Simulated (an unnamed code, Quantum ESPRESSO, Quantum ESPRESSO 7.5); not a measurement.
**2H-CrOS, 1 layer in a field-effect set-up**

Wanted: induced charge and band edges of 2H-CrOS, 1 layer beside a charged plate.

Program: Quantum ESPRESSO 7.5. Level of theory: plane-wave DFT, PBE, GBRV ultrasoft pseudopotentials (geometry by the unnamed code with PAW datasets; geometry under PBE). Results are calculated unless marked as measured.

## (1) The starting structure

The cell holds 3 atoms: 1 S, 1 Cr and 1 O. Cell: a = 2.842 Å, b = 2.842 Å, c = 24.660 Å, α = 90.0°, β = 90.0°, γ = 120.0°. It derives from CrOS. Vacuum lies along c.

Structure file:

```cif
data_structure
_symmetry_space_group_name_H-M 'P 1'
_symmetry_Int_Tables_number 1
_cell_length_a 2.8418
_cell_length_b 2.8418
_cell_length_c 24.6599
_cell_angle_alpha 90.000
_cell_angle_beta 90.000
_cell_angle_gamma 120.000
_cell_volume 172.47
loop_
_atom_site_label
_atom_site_type_symbol
_atom_site_fract_x
_atom_site_fract_y
_atom_site_fract_z
_atom_site_occupancy
S1 S 0.33333 0.66667 0.44607 1
Cr2 Cr 0.00000 0.00000 0.51264 1
O3 O 0.33333 0.66667 0.55393 1
```

This sheet is a model structure: its symmetry is held, and its stability is not tested here.

This run has no spin polarisation, although Cr can carry a moment. A spin-polarised state was not tried and may lie lower.

## (2) Geometry from the unnamed code

A relaxation in the unnamed code fixes the structure of this slab for the runs on it.

The input, input.yaml:

```yaml
crystal:
  lattice:
    - [2.841782, 0.0, 0.0]
    - [-1.420891, 2.461055404, 0.0]
    - [0.0, 0.0, 24.6599455655]
  atoms:
    - { symbol: S, position: [0.3333333333, 0.6666666667, 0.4460674891] }
    - { symbol: Cr, position: [0.0, 0.0, 0.5126404637] }
    - { symbol: O, position: [0.3333333333, 0.6666666667, 0.5539325109] }
kpoints:
  mp_grid: { grid: [12, 12, 1] }
hamiltonian:
  xc: pbe
scf:
  occupations: { method: fermi_dirac, width: 0.05 }
  convergence: { dr2_threshold: 1.0e-08 }
efield:
  axis: 3
  dipole_correction: true
  ramp_position: 0.97
  ramp_width: 0.04
relax:
  f_tol: 0.01
  cell: { fix: [c, alpha, beta] }
output:
  write_potential: true
  write_density: true
  volumetric_format: npy
```

Started as:

```
> dft run input.yaml --threads 4 --pin off --max-ram 8192MiB --backend cpu --events-out ev --progress --plain --runs-dir out
```

Numbers of over 12 decimals in the logs are rounded to 6 here.

What it wrote:

```text
Warning: relax.cell: scf.convergence.dr2_threshold = 1e-8 eV is looser than the 3e-10 eV advised for a relaxation that steers and ends on the stress (1e-10 eV for each atom of the cell: 3). What an SCF threshold leaves in a stress goes as its square root, and in the free energy as the threshold itself, and one threshold admits the most on a small cell: [figures from the program's tests cut] Set scf.convergence.dr2_threshold to 3e-10 eV or tighter. The threshold is an SCF's pass mark: one that does not reach it within its budget of iterations ends unconverged, or closes short of it on a stop that the run arms, and scf.convergence.dr2_threshold's page says what that costs each kind of run
Engine: dft, aarch64-unknown-linux-gnu
Pseudopotentials: kind: paw
Pseudopotential: S, paw, valence charge 6, recommended cutoff 420 eV (normal), S.paw
Pseudopotential: Cr, paw, valence charge 14, recommended cutoff 420 eV (normal), Cr.paw
Pseudopotential: O, paw, valence charge 6, recommended cutoff 420 eV (normal), O.paw
Functional definition: PBE
  parameter kappa = 0.804
  parameter beta = 0.066725
  exchange = pbe_x(kappa = kappa, mu = beta*pi^2/3)
  correlation = pbe_c(beta = beta)
Crystal: 3 atoms, lattice volume = 172.466 Å³
Basis set: ecut = 420 eV, 3395 PW (Γ), exchange–correlation on 40×40×360 points (8 copies of the dense FFT grid, shifted against one another)
Bands: 17, of which v1, the nominal top of the filled ones, is band 13 counted from 1 (12 counted from 0)
Symmetry: 6 space group operations
Space group: P3m1 (ITA 156), of the structure as read, at distance tolerance 5.6e-5 Å
k-points: 19 of 144 (time reversal used)
Non-local potential: S, projectors of the file, l = 0: 2, l = 1: 2, l = 2: 2
Non-local potential: Cr, projectors of the file, l = 0: 3, l = 1: 2, l = 2: 3, l = 3: 1
Non-local potential: O, projectors of the file, l = 0: 2, l = 1: 2, l = 2: 1
PAW form: soft (Blöchl's): semilocal exchange-correlation on the pseudo side does not see the compensation charge
PAW one-centre angular grid: S, 110 points (default); XC on 64 Gauss nodes
PAW one-centre angular grid: Cr, 590 points (default); XC on 64 Gauss nodes
PAW one-centre angular grid: O, 110 points (default); XC on 64 Gauss nodes
Initial density: superposition of atomic densities (neutral atoms: chi_scale 0, normalization atom), corrected by the library's trained network
Initial wavefunctions: pseudopotential atomic-orbital guess
Functional: x = pbe(κ = 0.804, μ = 0.219515), c = pbe(β = 0.066725)
SCF iter   1: F=—  HF=-4847.979186 eV  |F-HF|=—  |Δ(HF+E_count)|=         —  Δρ=7.35e-3  dr2=1.58e-1  ethr=1.77e-3  p=-0.086 e·Å  D=-9.04e-2 V/Å  ΔV_dip=2.23 eV  dr2_dipole=1.52e-2  V_vac-E_F(+/−)=6.59/4.36 eV  ⟨swp⟩=9.7  Hψ=2284  notcnv=0
efield: sawtooth ramp at fractional position 0.9700 (set: `efield.ramp_position`, or a place that a band, a saddle search or an elastic batch's reference lends), width 0.0400; the density the first Hamiltonian is built on has a dipole p = -0.086 e·Å; the dipole correction subtracts the counter field D = -9.04e-2 V/Å, which shifts the + side's vacuum level by +2.23 eV against the − side's; the planar-averaged density in the ramp window peaks in size at 9.0e-6 e/Å³
preconditioner: auto → LDOS  [metal: Δε(μ)=0.045 eV  Ē_g=8.163 eV  σ=0.050 eV  W_gap=0.22  n_scr=14 (ndim 8)  ℏωp=12.0 eV  f_vac=0.754  D(μ)=0.97/eV (n_scr^D=6)  β→1.0]
SCF iter   2: F=—  HF=-4848.085700 eV  |F-HF|=—  |Δ(HF+E_count)|=   1.07e-1  Δρ=1.65e-2  dr2=1.61e0  ethr=6.07e-4  p=-0.054 e·Å  D=-5.64e-2 V/Å  ΔV_dip=1.39 eV  dr2_dipole=1.85e-1  V_vac-E_F(+/−)=6.56/5.16 eV  ⟨swp⟩=3.9  Hψ=905  notcnv=0  recentre
SCF iter   3: F=—  HF=-4847.971140 eV  |F-HF|=—  |Δ(HF+E_count)|=   1.15e-1  Δρ=5.56e-3  dr2=1.24e-1  ethr=6.07e-4  p=-0.090 e·Å  D=-9.42e-2 V/Å  ΔV_dip=2.32 eV  dr2_dipole=1.16e-2  V_vac-E_F(+/−)=6.60/4.28 eV  ⟨swp⟩=3.0  Hψ=582  notcnv=0
SCF iter   4: F=—  HF=-4847.963171 eV  |F-HF|=—  |Δ(HF+E_count)|=   7.97e-3  Δρ=9.48e-4  dr2=4.67e-4  ethr=4.77e-4  p=-0.084 e·Å  D=-8.80e-2 V/Å  ΔV_dip=2.17 eV  dr2_dipole=5.08e-7  V_vac-E_F(+/−)=6.63/4.47 eV  ⟨swp⟩=2.0  Hψ=537  notcnv=0
SCF iter   5: F=—  HF=-4847.963408 eV  |F-HF|=—  |Δ(HF+E_count)|=   2.37e-4  Δρ=2.36e-4  dr2=1.01e-4  ethr=1.80e-6  p=-0.085 e·Å  D=-8.91e-2 V/Å  ΔV_dip=2.20 eV  dr2_dipole=3.42e-6  V_vac-E_F(+/−)=6.66/4.46 eV  ⟨swp⟩=3.8  Hψ=723  notcnv=0
SCF iter   6: F=—  HF=-4847.963405 eV  |F-HF|=—  |Δ(HF+E_count)|=   2.61e-6  Δρ=7.11e-5  dr2=8.13e-6  ethr=3.87e-7  p=-0.085 e·Å  D=-8.91e-2 V/Å  ΔV_dip=2.20 eV  dr2_dipole=2.95e-7  V_vac-E_F(+/−)=6.66/4.46 eV  ⟨swp⟩=2.0  Hψ=457  notcnv=0
SCF iter   7: F=—  HF=-4847.963443 eV  |F-HF|=—  |Δ(HF+E_count)|=   3.80e-5  Δρ=2.07e-5  dr2=1.13e-6  ethr=3.13e-8  p=-0.085 e·Å  D=-8.93e-2 V/Å  ΔV_dip=2.20 eV  dr2_dipole=7.86e-8  V_vac-E_F(+/−)=6.66/4.46 eV  ⟨swp⟩=2.8  Hψ=558  notcnv=0
SCF iter   8: F=—  HF=-4847.963444 eV  |F-HF|=—  |Δ(HF+E_count)|=   1.47e-7  Δρ=4.81e-6  dr2=1.55e-8  ethr=4.35e-9  p=-0.085 e·Å  D=-8.92e-2 V/Å  ΔV_dip=2.20 eV  dr2_dipole=2.70e-11  V_vac-E_F(+/−)=6.66/4.46 eV  ⟨swp⟩=1.7  Hψ=391  notcnv=0
SCF iter   9: F=-4847.963444 eV  HF=-4847.963444 eV  |F-HF|=3.41e-8  |Δ(HF+E_count)|=   1.66e-7  Δρ=1.51e-6  dr2=4.32e-9  ethr=3.85e-11  p=-0.085 e·Å  D=-8.92e-2 V/Å  ΔV_dip=2.20 eV  dr2_dipole=4.90e-10  V_vac-E_F(+/−)=6.66/4.46 eV  ⟨swp⟩=10.5  Hψ=2387  notcnv=0
SCF 1 converged in 9 iterations: F = -4847.963444 eV  dr2 = 4.32e-9
  greatest PAW one-centre occupation: 1.000 electrons in one spin orbital (limit 2), on the Cr atom at site 1 (counted from 0), in its partial waves of l = 0
relax step   1: F+E_penalty+E_count = -4847.96344374 eV  Δ(F+E_penalty+E_count) = +0.000e0 eV  max|allowed force component| = 1.486e0 eV/Å  Δτ_max = 0.0000 Å  P = -0.663 GPa  Ω = 172.466 Å³  fix = [c, alpha, beta]  reactions: c -1.257 GPa  (9 SCF iters, accepted)
Crystal: 3 atoms, lattice volume = 172.080 Å³
Basis set: ecut = 420 eV, 3383 PW (Γ), exchange–correlation on 40×40×360 points (8 copies of the dense FFT grid, shifted against one another)
Initial density: handed on by an earlier stage of this run
Initial wavefunctions: those handed on with the density
iter 1 solved again at ethr=1.49e-5 eV; its pass at ethr=3.10e-3 eV (dr2=3.86e-3 eV) is discarded
SCF iter   1: F=—  HF=-4848.011593 eV  |F-HF|=—  |Δ(HF+E_count)|=         —  Δρ=2.00e-3  dr2=4.15e-3  ethr=1.49e-5  p=-0.085 e·Å  D=-8.92e-2 V/Å  ΔV_dip=2.20 eV  dr2_dipole=1.54e-4  V_vac-E_F(+/−)=6.71/4.51 eV  ⟨swp⟩=3.2  Hψ=2357  notcnv=0
[...]
SCF iter  10: F=-4848.023336 eV  HF=-4848.023336 eV  |F-HF|=3.47e-10  |Δ(HF+E_count)|=   6.43e-9  Δρ=3.82e-7  dr2=4.28e-10  ethr=3.85e-11  p=-0.094 e·Å  D=-9.98e-2 V/Å  ΔV_dip=2.46 eV  dr2_dipole=4.95e-11  V_vac-E_F(+/−)=6.99/4.53 eV  ⟨swp⟩=10.1  Hψ=2250  notcnv=0
SCF 3 converged in 10 iterations: F = -4848.023336 eV  dr2 = 4.28e-10
relax step   3: F+E_penalty+E_count = -4848.02333632 eV  Δ(F+E_penalty+E_count) = -1.298e-2 eV  max|allowed force component| = 2.818e-1 eV/Å  Δτ_max = 0.0273 Å  P = +0.093 GPa  Ω = 170.776 Å³  energy of the carried Pulay correction = +8.466e-4 eV  fix = [c, alpha, beta]  reactions: c +0.042 GPa  (10 SCF iters, accepted)
[...]
relax step   4: F+E_penalty+E_count = -4848.02456790 eV  Δ(F+E_penalty+E_count) = -1.232e-3 eV  max|allowed force component| = 2.684e-2 eV/Å  Δτ_max = 0.0070 Å  P = -0.005 GPa  Ω = 171.348 Å³  energy of the carried Pulay correction = +5.593e-4 eV  fix = [c, alpha, beta]  reactions: c +0.006 GPa  (9 SCF iters, accepted)
[...]
relax step   5: F+E_penalty+E_count = -4848.02461414 eV  Δ(F+E_penalty+E_count) = -4.624e-5 eV  max|allowed force component| = 9.739e-4 eV/Å  Δτ_max = 0.0006 Å  P = +0.002 GPa  Ω = 171.286 Å³  energy of the carried Pulay correction = +5.902e-4 eV  fix = [c, alpha, beta]  reactions: c +0.003 GPa  (6 SCF iters, accepted)
Initial wavefunctions: pseudopotential atomic-orbital guess (no wavefunctions were taken with the density)
iter 1 solved again at ethr=8.39e-7 eV; its pass at ethr=3.10e-3 eV (dr2=2.18e-4 eV) is discarded
SCF iter   1: F=—  HF=-4848.024011 eV  |F-HF|=—  |Δ(HF+E_count)|=         —  Δρ=2.15e-5  dr2=1.46e-7  ethr=8.39e-7  p=-0.093 e·Å  D=-9.82e-2 V/Å  ΔV_dip=2.42 eV  dr2_dipole=1.31e-9  V_vac-E_F(+/−)=6.94/4.52 eV  ⟨swp⟩=4.1  Hψ=3387  notcnv=0
efield: sawtooth ramp at fractional position 0.9700 (set: `efield.ramp_position`, or a place that a band, a saddle search or an elastic batch's reference lends), width 0.0400; the density the first Hamiltonian is built on has a dipole p = -0.093 e·Å; the dipole correction subtracts the counter field D = -9.82e-2 V/Å, which shifts the + side's vacuum level by +2.42 eV against the − side's; the planar-averaged density in the ramp window peaks in size at 6.0e-6 e/Å³
eigensolver tolerance schedule: the retry pair's looser diagonalisation over-reported the residual by 1494.86 of it (diagonalisation noise at 0.68 of the residual, at the tolerance the schedule requests for it); recorded, not acted on — ethr = c·dr2/N_el stays at c = 1.0e-1
preconditioner: auto → LDOS  [insulator: Δε(μ)=0.198 eV  Ē_g=8.251 eV  σ=0.050 eV  W_gap=0.75  n_scr=14 (ndim 8)  ℏωp=12.0 eV  f_vac=0.758  D(μ)=0.16/eV (n_scr^D=2)  ε∞_Penn≈3.1  β→1.0]
SCF iter   2: F=—  HF=-4848.024027 eV  |F-HF|=—  |Δ(HF+E_count)|=   1.55e-5  Δρ=1.99e-5  dr2=6.74e-7  ethr=5.61e-10  p=-0.093 e·Å  D=-9.81e-2 V/Å  ΔV_dip=2.42 eV  dr2_dipole=1.99e-8  V_vac-E_F(+/−)=6.94/4.52 eV  ⟨swp⟩=3.6  Hψ=852  notcnv=0
SCF iter   3: F=—  HF=-4848.024027 eV  |F-HF|=—  |Δ(HF+E_count)|=   7.74e-8  Δρ=9.48e-6  dr2=2.16e-7  ethr=5.61e-10  p=-0.093 e·Å  D=-9.82e-2 V/Å  ΔV_dip=2.42 eV  dr2_dipole=8.30e-9  V_vac-E_F(+/−)=6.94/4.52 eV  ⟨swp⟩=2.6  Hψ=632  notcnv=0
SCF iter   4: F=—  HF=-4848.024027 eV  |F-HF|=—  |Δ(HF+E_count)|=   6.88e-8  Δρ=2.44e-6  dr2=1.30e-8  ethr=5.61e-10  p=-0.093 e·Å  D=-9.82e-2 V/Å  ΔV_dip=2.42 eV  dr2_dipole=8.83e-10  V_vac-E_F(+/−)=6.94/4.52 eV  ⟨swp⟩=2.0  Hψ=342  notcnv=0
SCF iter   5: F=-4848.024027 eV  HF=-4848.024027 eV  |F-HF|=4.91e-9  |Δ(HF+E_count)|=   1.47e-8  Δρ=1.23e-6  dr2=6.88e-9  ethr=3.85e-11  p=-0.093 e·Å  D=-9.82e-2 V/Å  ΔV_dip=2.42 eV  dr2_dipole=6.26e-10  V_vac-E_F(+/−)=6.94/4.52 eV  ⟨swp⟩=12.1  Hψ=2509  notcnv=0
SCF 6 converged in 5 iterations: F = -4848.024027 eV  dr2 = 6.88e-9
relax step   6: F+E_penalty+E_count = -4848.02402679 eV  Δ(F+E_penalty+E_count) = +5.873e-4 eV  max|allowed force component| = 9.913e-4 eV/Å  Δτ_max = 0.0000 Å  P = -0.003 GPa  Ω = 171.286 Å³  fix = [c, alpha, beta]  reactions: c +0.002 GPa  stress off target by 6.22e-3 GPa on what of the cell is left free  SCF on the basis re-selected at this cell (its energy is not comparable with the rows above)  (5 SCF iters)
basis re-selected at this cell: Δ(F+E_penalty+E_count) = +5.873e-4 eV, ΔP = -0.005 GPa vs the last step (what re-selecting the basis moved, of the pressure what is left beyond the Pulay correction that the steps carried, after the strain that the cell walked since its last selection, with what the two solves' SCF thresholds leave and, on support functions, any second-order correction that the steps lacked; it is no m [...]
WARN: The output density's exchange-correlation potential varies sharply where the density is thin. Do not read a vacuum level from v_tot or v_xc, or from such a field of the output density. On a cell that repeats whose density bears no net charge and no dipole along the vacuum's axis use v_es (v_loc + v_h of the components); under efield.dipole_correction with no amplitude use v_es + v_field, which holds any externa [...]
SCF converged after 5 iterations
Free energy (F): -4848.024027 eV
Harris-Foulkes:  -4848.024027 eV  (|F-HF|=4.91e-9)
Internal energy: -4848.022303 eV  (E = F + TS)
E sigma→0 (E₀):  -4848.023165 eV
Entropy (-TS):   -0.001723 eV (-0.574 meV/atom)
Fermi energy:    -2.045666 eV
Dipole field:    D = -0.098188 V/Å  (p = -0.092944 e·Å, saw-weighted, corrected)
Work function:   Φ+ = 6.9396 eV   Φ− = 4.5183 eV
Levels:          The Fermi level and band energies are counted from a zero that moves with the ramp; work functions are not
--- Per-component energies (eV) ---
  E_band       = -585.145063
  E_kinetic    = 624.573154
  E_local      = -28639.448853  (includes V_loc(G=0)·N_el)
  E_nonlocal   = 153.555020
  E_hartree    = 13956.095369
  E_xc         = -311.041368
  E_vxc        = -360.449326  (∫ρ·V_xc dr)
  E_paw        = -1951.134078  (= ΣΔE_a)
  E_vpaw       = -276.595353  (= ΣTr[D̂ρ^β])
  E_aug_tail   = 0.002789  (compensation charges beyond the density's cutoff)
  E_efield     = 0.004563  (sawtooth field / dipole correction)
  E_vefield    = 1.032920  (∫n·V_field dr)
  E_ewald      = 11319.371100
  E_smearing   = -0.001723  (= −TS)
  E_closure    = 0.000000  (closes the sum)
  Σ components = -4848.024027   (vs F -4848.024027, Δ=0.00e0)
--- Forces (eV/Å), atoms counted from 1 ---
  atom   1  S      0.00000000    -0.00000000    -0.00098635
  atom   2  Cr     0.00000000     0.00000000     0.00014650
  atom   3  O      0.00000000    -0.00000000     0.00085461
  max |Σ_I F_I| component: 1.48e-5 eV/Å
--- Stress (GPa, compression-positive) ---
       -0.006215       0.000000       0.000000
       -0.000000      -0.006215      -0.000000
        0.000000      -0.000000       0.002381
  P = ⅓ Tr σ = -0.0033 GPa (-0.033 kbar)
--- Band table (eV; the first three rows and the last of 19) ---
  k-point 0: bands = [... 9 lower, -5.5899, -3.9555, -3.9555, -2.1295, -0.6250, -0.6250, 0.4948, 0.4948]
  k-point 1: bands = [... 9 lower, -5.4850, -4.1678, -4.0544, -2.2298, -0.6785, -0.5866, 0.0511, 0.4074]
  k-point 2: bands = [... 9 lower, -5.4410, -4.7380, -4.2549, -2.5678, -0.9032, -0.6264, -0.4860, 0.3161]
  k-point 18: bands = [... 9 lower, -6.8570, -6.2507, -4.8186, -3.1832, -1.9312, -0.6283, -0.4055, 0.4680]
--- Relaxed structure (5 steps of the walk, 5 accepted, 1 SCFs on fresh bases) ---
  F+E_penalty+E_count = -4848.02402679 eV   max|allowed force component| = 9.913e-4 eV/Å   (the final SCF, on the basis selected at the relaxed cell)
  cell:  # Å, volume = 171.2864 Å³
    - [2.832044, 0, 0]
    - [-1.416022, 2.452622, 0]
    - [0, 0, 24.6599455655]
  atoms:
    - { symbol: S, position: [0.333333, 0.666667, 0.447718] }
    - { symbol: Cr, position: [-1.4630968028016659e-18, -3.766292855431921e-17, 0.510873] }
    - { symbol: O, position: [0.333333, 0.666667, 0.554049] }
```

Run time: 9.6 s. Hardware: 4 threads of Arm Neoverse V1, shared host; peak memory 0.46 GiB.

Step by step:

| step | energy less that of the first step (eV) | largest force component (eV/Å) | pressure (GPa) | volume (Å³) |
| --- | --- | --- | --- | --- |
| 1 | 0.0000 | 1.4861 | -0.66 | 172.47 |
| 2 | -0.0469 | 0.8176 | -0.23 | 172.08 |
| 3 | -0.0599 | 0.2818 | 0.09 | 170.78 |
| 4 | -0.0611 | 0.0268 | 0.00 | 171.35 |
| 5 | -0.0612 | 0.0010 | 0.00 | 171.29 |
| 6* | -0.0606 | 0.0010 | 0.00 | 171.29 |

Relaxation steps marked * repeat the geometry before them on a plane-wave basis chosen anew for their cell, so energy and pressure can jump there.

Forces are held to the 6 operations that the run works with; a distortion that breaks them can't arise in this run.

| cell as run | before | after | change |
| --- | --- | --- | --- |
| a (Å) | 2.842 | 2.832 | -0.3 % |
| b (Å) | 2.842 | 2.832 | -0.3 % |

The atoms that moved most (Å, along periodic axes as changes of fractional coordinates times the final cell, across vacuum about the mean position):

| atom | dx | dy | dz | length |
| --- | --- | --- | --- | --- |
| Cr2 | 0.000 | 0.000 | -0.044 | 0.044 |
| S1 | 0.000 | 0.000 | 0.041 | 0.041 |

Final coordinates:

```xyz
3
Lattice="2.8320 0.0000 0.0000 -1.4160 2.4526 0.0000 0.0000 0.0000 24.6599" Properties=species:S:1:pos:R:3
S     0.0000    1.6351   11.0407
Cr    0.0000    0.0000   12.5981
O     0.0000    1.6351   13.6628
```

This step gave:

* free energy: -4848.0240 eV
* energy at zero smearing: -4848.0232 eV
* smearing term TS: 0.001723 eV
* Fermi energy: -2.046 eV
* gap by band count: 0.1983 eV
* symmetry operations: 6
* dipole along the normal: -0.09294 e·Å
* vacuum level at the upper face over a Fermi level inside the gap: 6.940 eV
* vacuum level at the lower face over a Fermi level inside the gap: 4.518 eV

(Continued in part 2 of 8.)

[Logs are printed without paths, hosts, clocks, repeated set-up lines and the standing remarks that a program may print on its own settings, such as how far it seeks lower states.]

[Hosts, paths, dates, database ids (printed as entryN), source tags and the programs' standing remarks are cut or masked in the printed files.]

[Maps of the electrostatic potential energy from the unnamed code leave out the sawtooth potential of an applied field or a dipole correction, so their vacuum need not be flat; planar profiles and work functions include it.]
